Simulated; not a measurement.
# Photoemission of NH bridging a bond of graphene in every 14 sites, part 3 of 3

Aim: core-level components, unfolded bands and work function of NH bridging a bond of graphene in every 14 sites.

DFT, PBE, plane-wave PAW, default files, scalar-relativistic.

So far, gap on the k-mesh (eV): step 3 (relaxation) 0.174; step 4 (bands, DOS and potential) 0.0728. Also work function, upper face (eV): step 2 (the plain sheet) 4.25.

In doubt: the core-hole state may not be the lowest, which bears on core levels.

### 5. Core holes

XPS shifts tell sites apart. Each chosen atom gets a core hole in a self-consistent pass of its own.

File input.yaml:

```yaml
crystal:
  lattice:
    - [6.1675, 2.1364846711, 0.0]
    - [-4.934, 4.2729693423, 0.0]
    - [0.0, 0.0, 16.378092539]
  atoms:
    - { symbol: H, position: [0.0685724865, 0.045400167, 0.5499737513], spin: 0.3 }
    - { symbol: N_h, position: [0.2329180268, 0.1550561121, 0.525397578], spin: 0.3 }
    - { symbol: C, position: [0.1028558041, 0.6243224682, 0.4251328261] }
    - { symbol: C, position: [0.9568358036, 0.1963366329, 0.4278923679], spin: 0.3 }
    - { symbol: C_h, position: [0.1982070658, 0.2500913139, 0.4465878034], spin: 0.3 }
    - { symbol: C, position: [0.3438224821, 0.6733611795, 0.4249417317], spin: 0.3 }
    - { symbol: C, position: [0.8188172997, 0.766426813, 0.4263155384] }
    - { symbol: C, position: [0.2487014094, 0.0477160895, 0.4464711049], spin: 0.3 }
    - { symbol: C_h, position: [0.5350297196, 0.9130519928, 0.4228068535] }
    - { symbol: C, position: [0.6274287525, 0.5310461771, 0.4265539069], spin: 0.3 }
    - { symbol: C_h, position: [0.0536050538, 0.8085779142, 0.4292535973], spin: 0.3 }
    - { symbol: C, position: [0.6738127806, 0.3375256427, 0.4250946895] }
    - { symbol: C, position: [0.9117049423, 0.38485884, 0.423095997], spin: 0.3 }
    - { symbol: C, position: [0.49036908, 0.1013352249, 0.4277858941], spin: 0.3 }
    - { symbol: C_h, position: [0.3933530424, 0.4897312199, 0.4291740833], spin: 0.3 }
    - { symbol: C, position: [0.7727123527, 0.9599562173, 0.4247471377], spin: 0.3 }
magnetization:
  spin_polarized: true
kpoints:
  mp_grid: { grid: [12, 12, 1] }
scf:
  occupations: { method: fermi_dirac, width: 0.03 }
  n_extra_bands: 13
hamiltonian:
  xc: pbe
  pseudopotentials: { kind: paw }
output:
  forces: true
  write_potential: true
  volumetric_format: []
  core_levels: { shells: { C_h: "1s", N_h: "1s" }, counted_from: conduction_bottom }
efield:
  axis: 3
  dipole_correction: true
```

Started as:

```bash
$ dft run input.yaml --threads 8 --pin off --max-ram 12288MiB --backend cpu --events-out ev --progress --plain --runs-dir out
```

The job ended after 20 min (8 threads of Arm Neoverse N1, shared host; peak memory 3.6 GiB).

Levels are total-energy differences with one electron taken from the core. The electron stays in the lowest empty state, so these are excitation energies, not binding energies. The hole's nearest image is 6.5 Å away.

```tsv
atom	region	shell	level (eV)	shift (eV)	potential at nucleus, shift (V)	j lines (eV)	doubts
N2	1.0 Å from H1	1s	397.81	-	+0.00	-	seeded moment not kept, stability check not made
C5	2.1 Å from H1	1s	285.10	+1.75	+1.20	-	seeded moment not kept, stability check not made
C9	3.8 Å from H1	1s	283.77	+0.43	+0.04	-	seeded moment not kept, stability check not made
C11	2.5 Å from H1	1s	283.43	+0.08	+0.08	-	seeded moment not kept, stability check not made
C15	3.3 Å from H1	1s	283.35	+0.00	+0.00	-	seeded moment not kept, stability check not made
```

Shifts count from the last listed atom of each element. With the electron kept in the cell, its attraction to the hole differs by site and enters these shifts. A higher potential at the nucleus binds core electrons more tightly, so that column is a rough initial-state shift.

The C 1s lines of the listed atoms alone (other atoms of the cell aren't counted), as Gaussians 0.5 eV wide, no depth weighting. Table of intensity by C 1s level; read off at these points:

```tsv
C 1s level (eV)	intensity (%)
282.40	0.00263
282.50	0.0197
282.60	0.118
282.70	0.575
282.80	2.25
282.90	7.12
283.00	18.2
283.10	37.5
283.20	62.8
283.30	86.3
283.40	98.9
283.44	100.0
283.50	97.8
283.60	87.6
283.70	74.1
283.80	59.5
283.90	43.4
284.00	27.3
284.10	14.3
284.20	6.12
284.30	2.16
284.40	0.801
284.50	1.02
284.60	3.01
284.70	8.01
284.80	17.2
284.90	29.7
285.00	41.0
285.10	45.5
285.20	40.4
285.30	28.7
285.40	16.4
285.50	7.47
285.60	2.73
285.70	0.800
285.80	0.188
285.90	0.0352
286.00	0.00529
```

No moment survives the cycle: this start ends non-magnetic.

### 6. Another try

In this try the input is made faulty on purpose, to show what that does.

This step: DFT, PBE, plane-wave PAW, default files, scalar-relativistic; changed: kpoints.mp_grid.grid = [0, 12, 1], scf.max_iter = 60.

File input.yaml:

```yaml
crystal:
  lattice:
    - [6.1675, 2.1364846711, 0.0]
    - [-4.934, 4.2729693423, 0.0]
    - [0.0, 0.0, 16.378092539]
  atoms:
    - { symbol: H, position: [0.0685724865, 0.045400167, 0.5499737513], spin: 0.3 }
    - { symbol: "N", position: [0.2329180268, 0.1550561121, 0.525397578], spin: 0.3 }
    - { symbol: C, position: [0.1028558041, 0.6243224682, 0.4251328261] }
    - { symbol: C, position: [0.9568358036, 0.1963366329, 0.4278923679], spin: 0.3 }
    - { symbol: C, position: [0.1982070658, 0.2500913139, 0.4465878034], spin: 0.3 }
    - { symbol: C, position: [0.3438224821, 0.6733611795, 0.4249417317], spin: 0.3 }
    - { symbol: C, position: [0.8188172997, 0.766426813, 0.4263155384] }
    - { symbol: C, position: [0.2487014094, 0.0477160895, 0.4464711049], spin: 0.3 }
    - { symbol: C, position: [0.5350297196, 0.9130519928, 0.4228068535] }
    - { symbol: C, position: [0.6274287525, 0.5310461771, 0.4265539069], spin: 0.3 }
    - { symbol: C, position: [0.0536050538, 0.8085779142, 0.4292535973], spin: 0.3 }
    - { symbol: C, position: [0.6738127806, 0.3375256427, 0.4250946895] }
    - { symbol: C, position: [0.9117049423, 0.38485884, 0.423095997], spin: 0.3 }
    - { symbol: C, position: [0.49036908, 0.1013352249, 0.4277858941], spin: 0.3 }
    - { symbol: C, position: [0.3933530424, 0.4897312199, 0.4291740833], spin: 0.3 }
    - { symbol: C, position: [0.7727123527, 0.9599562173, 0.4247471377], spin: 0.3 }
magnetization:
  spin_polarized: true
kpoints:
  mp_grid: { grid: [0, 12, 1] }
scf:
  occupations: { method: fermi_dirac, width: 0.03 }
  n_extra_bands: 13
  max_iter: 60
hamiltonian:
  xc: pbe
  pseudopotentials: { kind: paw }
output:
  forces: true
  write_potential: true
  volumetric_format: []
  dos:
    projected: true
    de: 0.05
    e_range: [-30, 12]
    method: { smearing: { sigma: 0.15, scheme: gaussian } }
efield:
  axis: 3
  dipole_correction: true
```

The job ended after 0.06 s (8 threads; peak memory 0.086 GiB).

The program refused the input before any cycle.

The program's message: “Error: invalid value for `kpoints.mp_grid.grid`: each dimension must be in 1..=255”

The change that led to it: kpoints.mp_grid.grid = [0, 12, 1].

### 7. Outcome

```
ionisation potential                                           : 4.47 eV (upper face; lower face 4.34 eV)
electron affinity (Kohn–Sham)                                  : 4.39 eV (slab's lowest empty level against the upper vacuum)
C core shifts among the listed atoms, from the last listed one : +0.00 to +1.75 eV
```

**Reading.** The valence top of NH bridging a bond of graphene in every 14 sites lies 4.47 eV (upper face; lower face 4.34 eV) below the vacuum and the lowest empty level 4.39 eV below the vacuum of the upper face. Core shifts: C +0.00 to +1.75 eV. Among the sites run, the most bound C 1s level is that of C5 (2.1 Å from H1), bonded to 3 C and 1 N; the least bound, 1.75 eV shallower, that of C15 (3.3 Å from H1), bonded to 3 C. These are excitation energies with the electron kept in the cell, so its attraction to the hole, which differs by site, enters the order. At 21.2 eV the valence spectrum has its highest listed peaks within 10.2 eV at 2.3 eV (C 2p), 3.9 eV (C 2p), 4.7 eV (C 2p) and 6.1 eV (C 2p). At 1486.7 eV the valence spectrum has its highest listed peaks within 22.4 eV at 2.3 eV (N 2s), 14.1 eV (C 2s), 15.9 eV (C 2s), 16.9 eV (C 2s) and 20.8 eV (C 2s). The shell named is the one with most of the intensity, cross sections included, not always the one with most states there. The affinity uses the Kohn–Sham gap, which is too small, so the true affinity is lower and the true ionisation potential usually higher.

[Logs are printed without paths, hosts, clocks, repeated set-up lines and the standing remarks that a program may print on its own settings, such as how far it seeks lower states.]

[Hosts, paths, dates, database ids (printed as entryN), source tags and the programs' standing remarks are cut or masked in the printed files.]

[Maps of the electrostatic potential energy from the program leave out the sawtooth potential of an applied field or a dipole correction, so their vacuum need not be flat; work functions include it.]
